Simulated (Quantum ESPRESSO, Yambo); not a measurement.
# Beyond one shot: SnS2 (1T monolayer), part 2 of 2

Wanted: G0W0 and self-consistent gaps of SnS2 (1T monolayer).

Quantum ESPRESSO 7.5 and Yambo 5.3.0; PBE and many-body steps on it, plane waves. Known limits of the many-body steps: not at the basis limit; no spin-orbit coupling.

So far. Step 5 (evGW0, cycle 1): Against G0W0 in Yambo (6×6×1 mesh, 83 bands, screening to 95.2 eV, Godby-Needs plasmon pole), the gap moves by +0.190 eV. Step 6 (evGW0, cycle 2): Against the cycle before, the gap moves by +0.022 eV.

**7. evGW0, cycle 3**

Level of this step: evGW0 on PBE, plane waves, norm-conserving pseudopotentials (Yambo).

gw5.in reads:

```
HF_and_locXC
gw0
dyson
ppa
em1d
rim_cut
rim_w
RandQpts= 3000000
RandGvec= 100 RL
CUTGeo= "slab z"
RandGvecW= 9 RL
EXXRLvcs= 84 Ry
VXCRLvcs= 336 Ry
Chimod= "HARTREE"
% BndsRnXp
 1 | 83 |
%
NGsBlkXp= 7 Ry
% LongDrXp
 1 | 1 | 0 |
%
% GbndRnge
 1 | 83 |
%
DysSolver= "n"
ExtendOut
PPAPntXp= 27.21138 eV
% QPkrange
 1 | 7 | 10 | 22 |
%
GfnQPdb= "E < ./gw4_fix/ndb.QP"
```

Command:

```
$ OMP_NUM_THREADS=2 mpirun -n 4 yambo -F gw5.in -J gw5,gw1_W -C gw5 > gw5.log
```

What it wrote:

```text
 Yambo, version 5.3.0

 [02] CORE Variables Setup
 =========================

  [... cell, symmetries and grids as in the set-up ...]

  [02.05] Energies & Occupations
  ==============================

  [X] === General ===
  [X] Electronic Temperature                        :  0.000000  0.000000 [eV K]
  [X] Bosonic    Temperature                        :  0.000000  0.000000 [eV K]
  [X] Finite Temperature mode                       : no
  [X] El. density                                   :  0.19067E+24 [cm-3]
[...]
Sx RL components                                 :  15665

  QP @ state[ 1 ] K range                          :   1   7
  QP @ state[ 1 ] b range                          :  10  22
  GF energies kind                                 : Perdew, Burke & Ernzerhof(X)+Perdew, Burke & Ernzerhof(C)+ E < ./gw2/ndb.QP + @E Fit+ E < ./gw3_fix/
  GF WF`s kind                                     : Perdew, Burke & Ernzerhof(X)+Perdew, Burke & Ernzerhof(C)
  Xs energies kind                                 : Perdew, Burke & Ernzerhof(X)+Perdew, Burke & Ernzerhof(C)
  Xs WF`s kind                                     : Perdew, Burke & Ernzerhof(X)+Perdew, Burke & Ernzerhof(C)

 [16] Game Over & Game summary
```

This step gave:

```
quasiparticle gap on the mesh                         : 3.351 eV
gap of the density functional on the mesh             : 1.563 eV
k of the valence top                                  : 0, 0.1667, 0
k of the conduction bottom                            : 0, -0.5, 0
least direct quasiparticle gap on the computed points : 3.645 eV
```

Against the cycle before, the gap moves by +0.003 eV.

The program's own table gives 3.685 eV, which is too large where the input levels are shifted: this version takes Σc at the unshifted level E₀, yet steps from the shifted one. The value above is the Newton step from E₀, E₀ + Z(Σc + Σx − Vxc), rebuilt from the printed columns.

**8. evGW, cycle 1**

This step: evGW on PBE, plane waves, norm-conserving pseudopotentials.

gw6.in, as its differences from gw5.in of step 7:

```diff
@@ -30,2 +30,3 @@
 %
-GfnQPdb= "E < ./gw4_fix/ndb.QP"
+GfnQPdb= "E < ./gw2/ndb.QP"
+XfnQPdb= "E < ./gw2/ndb.QP"
```

Command:

```
$ OMP_NUM_THREADS=2 mpirun -n 4 yambo -F gw6.in -J gw6 -C gw6 > gw6.log
```

What it wrote:

```text
 Yambo, version 5.3.0

 [02] CORE Variables Setup
 =========================

  [... cell, symmetries and grids as in the set-up ...]

  [02.05] Energies & Occupations
  ==============================

  [X] === General ===
  [X] Electronic Temperature                        :  0.000000  0.000000 [eV K]
  [X] Bosonic    Temperature                        :  0.000000  0.000000 [eV K]
  [X] Finite Temperature mode                       : no
  [X] El. density                                   :  0.19067E+24 [cm-3]
[...]
Sx RL components                                 :  15665

  QP @ state[ 1 ] K range                          :   1   7
  QP @ state[ 1 ] b range                          :  10  22
  GF energies kind                                 : Perdew, Burke & Ernzerhof(X)+Perdew, Burke & Ernzerhof(C)+ E < ./gw2/ndb.QP + @E Fit
  GF WF`s kind                                     : Perdew, Burke & Ernzerhof(X)+Perdew, Burke & Ernzerhof(C)
  Xs energies kind                                 : Perdew, Burke & Ernzerhof(X)+Perdew, Burke & Ernzerhof(C)
  Xs WF`s kind                                     : Perdew, Burke & Ernzerhof(X)+Perdew, Burke & Ernzerhof(C)

 [18] Game Over & Game summary
```

Numbers from this step:

- quasiparticle gap on the mesh: 3.574 eV
- gap of the density functional on the mesh: 1.563 eV
- k of the valence top: 0, 0.1667, 0
- k of the conduction bottom: 0, -0.5, 0
- least direct quasiparticle gap on the computed points: 3.874 eV

Against G0W0 in Yambo (6×6×1 mesh, 83 bands, screening to 95.2 eV, Godby-Needs plasmon pole), the gap moves by +0.438 eV.

The program's own table gives 3.838 eV, which is too large where the input levels are shifted: this version takes Σc at the unshifted level E₀, yet steps from the shifted one. The value above is the Newton step from E₀, E₀ + Z(Σc + Σx − Vxc), rebuilt from the printed columns.

**9. evGW, cycle 2**

gw7.in, as its differences from gw6.in of step 8:

```diff
@@ -30,3 +30,3 @@
 %
-GfnQPdb= "E < ./gw2/ndb.QP"
-XfnQPdb= "E < ./gw2/ndb.QP"
+GfnQPdb= "E < ./gw6_fix/ndb.QP"
+XfnQPdb= "E < ./gw6_fix/ndb.QP"
```

Command:

```
$ OMP_NUM_THREADS=2 mpirun -n 4 yambo -F gw7.in -J gw7 -C gw7 > gw7.log
```

What it wrote:

```text
 Yambo, version 5.3.0

 [02] CORE Variables Setup
 =========================

  [... cell, symmetries and grids as in the set-up ...]

  [02.05] Energies & Occupations
  ==============================

  [X] === General ===
  [X] Electronic Temperature                        :  0.000000  0.000000 [eV K]
  [X] Bosonic    Temperature                        :  0.000000  0.000000 [eV K]
  [X] Finite Temperature mode                       : no
  [X] El. density                                   :  0.19067E+24 [cm-3]
[...]
Sx RL components                                 :  15665

  QP @ state[ 1 ] K range                          :   1   7
  QP @ state[ 1 ] b range                          :  10  22
  GF energies kind                                 : Perdew, Burke & Ernzerhof(X)+Perdew, Burke & Ernzerhof(C)+ E < ./gw2/ndb.QP + @E Fit+ E < ./gw6_fix/
  GF WF`s kind                                     : Perdew, Burke & Ernzerhof(X)+Perdew, Burke & Ernzerhof(C)
  Xs energies kind                                 : Perdew, Burke & Ernzerhof(X)+Perdew, Burke & Ernzerhof(C)
  Xs WF`s kind                                     : Perdew, Burke & Ernzerhof(X)+Perdew, Burke & Ernzerhof(C)

 [18] Game Over & Game summary
```

This step gave:

| Property | Result |
| --- | --- |
| quasiparticle gap on the mesh | 3.695 eV |
| gap of the density functional on the mesh | 1.563 eV |
| k of the valence top | 0, 0.1667, 0 |
| k of the conduction bottom | 0, -0.5, 0 |
| least direct quasiparticle gap on the computed points | 4.000 eV |

Against the cycle before, the gap moves by +0.121 eV.

The program's own table gives 4.010 eV, which is too large where the input levels are shifted: this version takes Σc at the unshifted level E₀, yet steps from the shifted one. The value above is the Newton step from E₀, E₀ + Z(Σc + Σx − Vxc), rebuilt from the printed columns.

**10. evGW, cycle 3**

gw8.in, as its differences from gw7.in of step 9:

```diff
@@ -30,3 +30,3 @@
 %
-GfnQPdb= "E < ./gw6_fix/ndb.QP"
-XfnQPdb= "E < ./gw6_fix/ndb.QP"
+GfnQPdb= "E < ./gw7_fix/ndb.QP"
+XfnQPdb= "E < ./gw7_fix/ndb.QP"
```

Command:

```
$ OMP_NUM_THREADS=2 mpirun -n 4 yambo -F gw8.in -J gw8 -C gw8 > gw8.log
```

What it wrote:

```text
 Yambo, version 5.3.0

 [02] CORE Variables Setup
 =========================

  [... cell, symmetries and grids as in the set-up ...]

  [02.05] Energies & Occupations
  ==============================

  [X] === General ===
  [X] Electronic Temperature                        :  0.000000  0.000000 [eV K]
  [X] Bosonic    Temperature                        :  0.000000  0.000000 [eV K]
  [X] Finite Temperature mode                       : no
  [X] El. density                                   :  0.19067E+24 [cm-3]
[...]
Sx RL components                                 :  15665

  QP @ state[ 1 ] K range                          :   1   7
  QP @ state[ 1 ] b range                          :  10  22
  GF energies kind                                 : Perdew, Burke & Ernzerhof(X)+Perdew, Burke & Ernzerhof(C)+ E < ./gw2/ndb.QP + @E Fit+ E < ./gw6_fix/
  GF WF`s kind                                     : Perdew, Burke & Ernzerhof(X)+Perdew, Burke & Ernzerhof(C)
  Xs energies kind                                 : Perdew, Burke & Ernzerhof(X)+Perdew, Burke & Ernzerhof(C)
  Xs WF`s kind                                     : Perdew, Burke & Ernzerhof(X)+Perdew, Burke & Ernzerhof(C)

 [18] Game Over & Game summary
```

Numbers from this step:

```
quasiparticle gap on the mesh                         : 3.731 eV
gap of the density functional on the mesh             : 1.563 eV
k of the valence top                                  : 0, 0.1667, 0
k of the conduction bottom                            : 0, -0.5, 0
least direct quasiparticle gap on the computed points : 4.037 eV
```

Against the cycle before, the gap moves by +0.036 eV.

The program's own table gives 4.057 eV, which is too large where the input levels are shifted: this version takes Σc at the unshifted level E₀, yet steps from the shifted one. The value above is the Newton step from E₀, E₀ + Z(Σc + Σx − Vxc), rebuilt from the printed columns.

**11. evGW, cycle 4**

gw9.in, as its differences from gw8.in of step 10:

```diff
@@ -30,3 +30,3 @@
 %
-GfnQPdb= "E < ./gw7_fix/ndb.QP"
-XfnQPdb= "E < ./gw7_fix/ndb.QP"
+GfnQPdb= "E < ./gw8_fix/ndb.QP"
+XfnQPdb= "E < ./gw8_fix/ndb.QP"
```

Command:

```
$ OMP_NUM_THREADS=2 mpirun -n 4 yambo -F gw9.in -J gw9 -C gw9 > gw9.log
```

What it wrote:

```text
 Yambo, version 5.3.0

 [02] CORE Variables Setup
 =========================

  [... cell, symmetries and grids as in the set-up ...]

  [02.05] Energies & Occupations
  ==============================

  [X] === General ===
  [X] Electronic Temperature                        :  0.000000  0.000000 [eV K]
  [X] Bosonic    Temperature                        :  0.000000  0.000000 [eV K]
  [X] Finite Temperature mode                       : no
  [X] El. density                                   :  0.19067E+24 [cm-3]
[...]
Sx RL components                                 :  15665

  QP @ state[ 1 ] K range                          :   1   7
  QP @ state[ 1 ] b range                          :  10  22
  GF energies kind                                 : Perdew, Burke & Ernzerhof(X)+Perdew, Burke & Ernzerhof(C)+ E < ./gw2/ndb.QP + @E Fit+ E < ./gw6_fix/
  GF WF`s kind                                     : Perdew, Burke & Ernzerhof(X)+Perdew, Burke & Ernzerhof(C)
  Xs energies kind                                 : Perdew, Burke & Ernzerhof(X)+Perdew, Burke & Ernzerhof(C)
  Xs WF`s kind                                     : Perdew, Burke & Ernzerhof(X)+Perdew, Burke & Ernzerhof(C)

 [18] Game Over & Game summary
```

Numbers from this step:

```
quasiparticle gap on the mesh                         : 3.742 eV
gap of the density functional on the mesh             : 1.563 eV
k of the valence top                                  : 0, 0.1667, 0
k of the conduction bottom                            : 0, -0.5, 0
least direct quasiparticle gap on the computed points : 4.048 eV
```

Against the cycle before, the gap moves by +0.011 eV.

The program's own table gives 4.072 eV, which is too large where the input levels are shifted: this version takes Σc at the unshifted level E₀, yet steps from the shifted one. The value above is the Newton step from E₀, E₀ + Z(Σc + Σx − Vxc), rebuilt from the printed columns.

**12. evGW, cycle 5**

gw10.in, as its differences from gw9.in of step 11:

```diff
@@ -30,3 +30,3 @@
 %
-GfnQPdb= "E < ./gw8_fix/ndb.QP"
-XfnQPdb= "E < ./gw8_fix/ndb.QP"
+GfnQPdb= "E < ./gw9_fix/ndb.QP"
+XfnQPdb= "E < ./gw9_fix/ndb.QP"
```

Command:

```
$ OMP_NUM_THREADS=2 mpirun -n 4 yambo -F gw10.in -J gw10 -C gw10 > gw10.log
```

What it wrote:

```text
 Yambo, version 5.3.0

 [02] CORE Variables Setup
 =========================

  [... cell, symmetries and grids as in the set-up ...]

  [02.05] Energies & Occupations
  ==============================

  [X] === General ===
  [X] Electronic Temperature                        :  0.000000  0.000000 [eV K]
  [X] Bosonic    Temperature                        :  0.000000  0.000000 [eV K]
  [X] Finite Temperature mode                       : no
  [X] El. density                                   :  0.19067E+24 [cm-3]
[...]
Sx RL components                                 :  15665

  QP @ state[ 1 ] K range                          :   1   7
  QP @ state[ 1 ] b range                          :  10  22
  GF energies kind                                 : Perdew, Burke & Ernzerhof(X)+Perdew, Burke & Ernzerhof(C)+ E < ./gw2/ndb.QP + @E Fit+ E < ./gw6_fix/
  GF WF`s kind                                     : Perdew, Burke & Ernzerhof(X)+Perdew, Burke & Ernzerhof(C)
  Xs energies kind                                 : Perdew, Burke & Ernzerhof(X)+Perdew, Burke & Ernzerhof(C)
  Xs WF`s kind                                     : Perdew, Burke & Ernzerhof(X)+Perdew, Burke & Ernzerhof(C)

 [18] Game Over & Game summary
```

Numbers from this step:

```
quasiparticle gap on the mesh                         : 3.744 eV
gap of the density functional on the mesh             : 1.563 eV
k of the valence top                                  : 0, 0.1667, 0
k of the conduction bottom                            : 0, -0.5, 0
least direct quasiparticle gap on the computed points : 4.051 eV
```

Against the cycle before, the gap moves by +0.002 eV.

The program's own table gives 4.076 eV, which is too large where the input levels are shifted: this version takes Σc at the unshifted level E₀, yet steps from the shifted one. The value above is the Newton step from E₀, E₀ + Z(Σc + Σx − Vxc), rebuilt from the printed columns.

**13. The runs together**

```csv
run,mesh,bands,screening cutoff (eV),DFT gap (eV),gap on the mesh (eV),direct (eV)
G0W0,6×6×1,83,95.2,1.563,3.135,3.421
"evGW0, cycle 1",6×6×1,83,95.2,1.563,3.326,3.619
"evGW0, cycle 2",6×6×1,83,95.2,1.563,3.348,3.642
"evGW0, cycle 3",6×6×1,83,95.2,1.563,3.351,3.645
"evGW, cycle 1",6×6×1,83,95.2,1.563,3.574,3.874
"evGW, cycle 2",6×6×1,83,95.2,1.563,3.695,4.000
"evGW, cycle 3",6×6×1,83,95.2,1.563,3.731,4.037
"evGW, cycle 4",6×6×1,83,95.2,1.563,3.742,4.048
"evGW, cycle 5",6×6×1,83,95.2,1.563,3.744,4.051
```

**14. What came out**

```yaml
g0w0: 3.135 eV
evgw0_cycle_1: 3.326 eV
evgw0_cycle_2: 3.348 eV
evgw0_cycle_3: 3.351 eV
evgw_cycle_1: 3.574 eV
evgw_cycle_2: 3.695 eV
evgw_cycle_3: 3.731 eV
evgw_cycle_4: 3.742 eV
evgw_cycle_5: 3.744 eV
known_limits: not at the basis limit; no spin-orbit coupling
```

In words: evGW0 ends at 3.35 eV, +0.22 eV from G0W0, after 3 cycles; the last moved the gap by 0.003 eV. evGW ends at 3.74 eV, +0.61 eV from G0W0, after 5 cycles; the last moved the gap by 0.002 eV. Bands and cutoff are finite, so the gap is not at the basis limit. The miss can reach some tenths of an eV and take either sign; the mesh is an error of its own. The many-body steps are scalar-relativistic: spin-orbit coupling is not in them.

[Paths, hosts, dates, memory and timing lines, banners, echoed tables and standing remarks are left out of the program output.]

[Logs are printed without paths, hosts, clocks, repeated set-up lines and the standing remarks that a program may print on its own settings, such as how far it seeks lower states.]

[Runs of the session that timed out or met a known fault of the program may be left out.]

[Hosts, paths, dates, database ids (printed as entryN), source tags and the programs' standing remarks are cut or masked in the printed files.]
